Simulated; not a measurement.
```xyz
3
Lattice="4.656 0.000 0.000 -2.328 4.032 0.000 0.000 0.000 4.471" Properties=species:S:1:pos:R:3 pbc="T T T" subject="BaCuAg in the AlB2 type: phonon-mediated transition temperature" method="DFT PBE, scalar-relativistic, plane waves, PAW; PAW set soft_1" program="unnamed code" settings_of_one_run="cutoff 420 eV, 6×6×6 k-mesh, Methfessel-Paxton occupations, smearing width 0.2 eV, 12×12×12 scattering mesh, 3×3×2 q-mesh, PAW set soft 1" cost="9 runs, 29 min in all on 4 threads of INTEL XEON PLATINUM 8581C at 2.30GHz (Emerald Rapids), shared host (the runs of this entry)" notes="The structure was built from a prototype and need not be the compound’s stable phase. The program’s warnings: eigensolver not converged and phonon interpolation lacks quadrupole term. The resistivity is not converged: the component that moves most changes by 53 % between the two finest meshes at 300 K. The structure is a hand-built model. By the run’s own test λ is not converged in the fine mesh: it moves by 4 % between the two finest, and by up to 7 % in the other runs. The run’s transport test calls it not converged in the mesh; ρ(300 K) moves by 53 % in the component that moves most. The compound is a prototype filled by a generator; whether it can be made, and whether it orders so, was not tested. μ* is a typed number, phonons are harmonic, and spin fluctuations are left out; with λ this near or under μ*(1 + 0.62 λ), the formulas give Tc only to its order of magnitude, or none." meshes="q 3×3×2, k 6×6×6, scattering 12×12×12" coupling_constant_lambda="0.236" log_mean_phonon_energy_omega_log="8.58 meV" allen_dynes_tc_at_mu_star_0p1="0.00217 K"
Ba    0.000    0.000    0.000
Cu    0.000    2.688    2.236
Ag    2.328    1.344    2.236
```

[Logs are printed without paths, hosts, clocks, repeated set-up lines and the standing remarks that a program may print on its own settings, such as how far it seeks lower states.]

[Hosts, paths, dates, database ids (printed as entryN), source tags and the programs' standing remarks are cut or masked in the printed files.]
